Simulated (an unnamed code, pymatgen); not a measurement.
# Na2CuNiO4: how the pattern answers S in place of O

Space group R-3m (no. 166), a = 3.0122 Å, c = 31.5709 Å.

```
site  atom    x    y       z
  3b    Cu  2/3  1/3     5/6
  3a    Ni    0    0       0
  6c    Na    0    0  0.7500
  6c     O  2/3  1/3  0.6976
  6c     O    0    0  0.8673
```

The structure is made up (other elements in a known structure type) and was relaxed with DFT (PBE) in that symmetry; it need not be stable.

Calculated pattern (pymatgen): kinematic powder X-ray diffraction, neutral independent atoms without anomalous dispersion, Lorentz-polarisation factor of an unpolarised beam without monochromator, no thermal factor. In this Laue class inequivalent planes fall at the same angle; a line is named by one strong member, which may differ between radiations.

Radiation: Cu Kα (mean) X-rays, λ = 1.54184 Å; lines of intensity 0.1 or more. Sites are counted in the order of the table. The series: S in place of O, at the fixed cell. At x = 0.2 the mixed sites hold 0.8 O, 0.2 S (multiplicity 6); 0.8 O, 0.2 S (multiplicity 6), and the other members scale with x.

Line positions don't change along the series; relative intensities do.

```
2θ (°)     hkl  x = 0   0.05    0.2
 16.85     006   71.0   70.8   70.4
 34.08  0 0 12   17.9   16.8   13.9
 34.86     012   17.4   16.8   15.2
 36.27     104   36.5   33.8   26.6
 37.30     015    0.1    0.1    0.1
 41.49     018  100.0  100.0  100.0
 45.08  1 0 10    3.7    3.4    2.5
 51.41  1 0 13    0.1    0.1    0.1
 52.15  0 0 18    0.4    0.3    0.2
 53.73  0 1 14   12.7   12.8   13.4
 58.66  1 0 16   27.1   26.9   26.6
 61.58     110   27.9   28.1   28.6
 64.34     116    9.5    9.5    9.5
 69.62  0 1 20    8.6    8.3    7.3
 71.75  0 0 24    3.6    3.6    3.4
 72.29  1 1 12   11.9   11.2    9.1
 72.75     202    1.9    1.9    1.7
 73.61     024    4.8    4.4    3.4
 75.63  1 0 22    4.7    4.9    5.3
 77.00     208   12.4   12.5   12.8
 79.51  0 2 10    0.8    0.8    0.6
 84.86  1 1 18    0.9    0.7    0.4
```

Among lines that reach an intensity of 2 and stay in both lists, at x = 0.2 1 0 22 rises most in proportion (4.7 to 5.3) and 1 0 10 falls most (3.7 to 2.5). Each list is scaled to its own strongest line, so a change of that line moves all others; ratios of lines are what counts.

The contrast between O and S is 8 electrons for X-rays and 2.96 fm for neutrons (5.803 and 2.847 fm).

Q: Read x from I(1 0 22) = 5.01, I(1 0 10) = 3.06.

The ratio I(1 0 22)/I(1 0 10) runs 1.276 at 0, 1.442 at 0.05, 2.112 at 0.2. The sample's 1.637 interpolates to 0.100 on a logarithmic scale of the ratio; the value used was 0.1.

The same ends with neutrons of λ = 1 Å (no thermal factor), 2θ from 1° to 40°, the lines of either list (24 at most); a dash means under 1:

```csv
2θ (°),hkl,x = 0,0.2
5.45,003,3.1,3.4
10.90,006,31.4,31.6
21.91,0 0 12,1.3,2.2
22.40,012,4.3,5.0
23.29,104,-,1.7
26.57,018,100.0,100.0
34.09,0 1 14,22.3,21.5
37.05,1 0 16,38.7,39.5
38.78,110,55.0,54.6
```

Wall times in the study that this comes from, which may hold more runs than are used here (Na2CuNiO4), all on 4 threads of Arm Neoverse V2, shared host:

| program | run | level | atoms | k-mesh | cutoff | runs | wall time |
| --- | --- | --- | --- | --- | --- | --- | --- |
| pymatgen | X-ray powder pattern | – | – | – | – | 3 | 1.2 s each |
| pymatgen | neutron powder pattern | – | – | – | – | 2 | 1.2 s each |
| unnamed code | cell relaxation | PBE, spin-polarised | 8 | 10×10×10 | 420 eV | 1 | 3.1 min |

[Logs are printed without paths, hosts, clocks, repeated set-up lines and the standing remarks that a program may print on its own settings, such as how far it seeks lower states.]

[A formula made up here can match a known compound.]
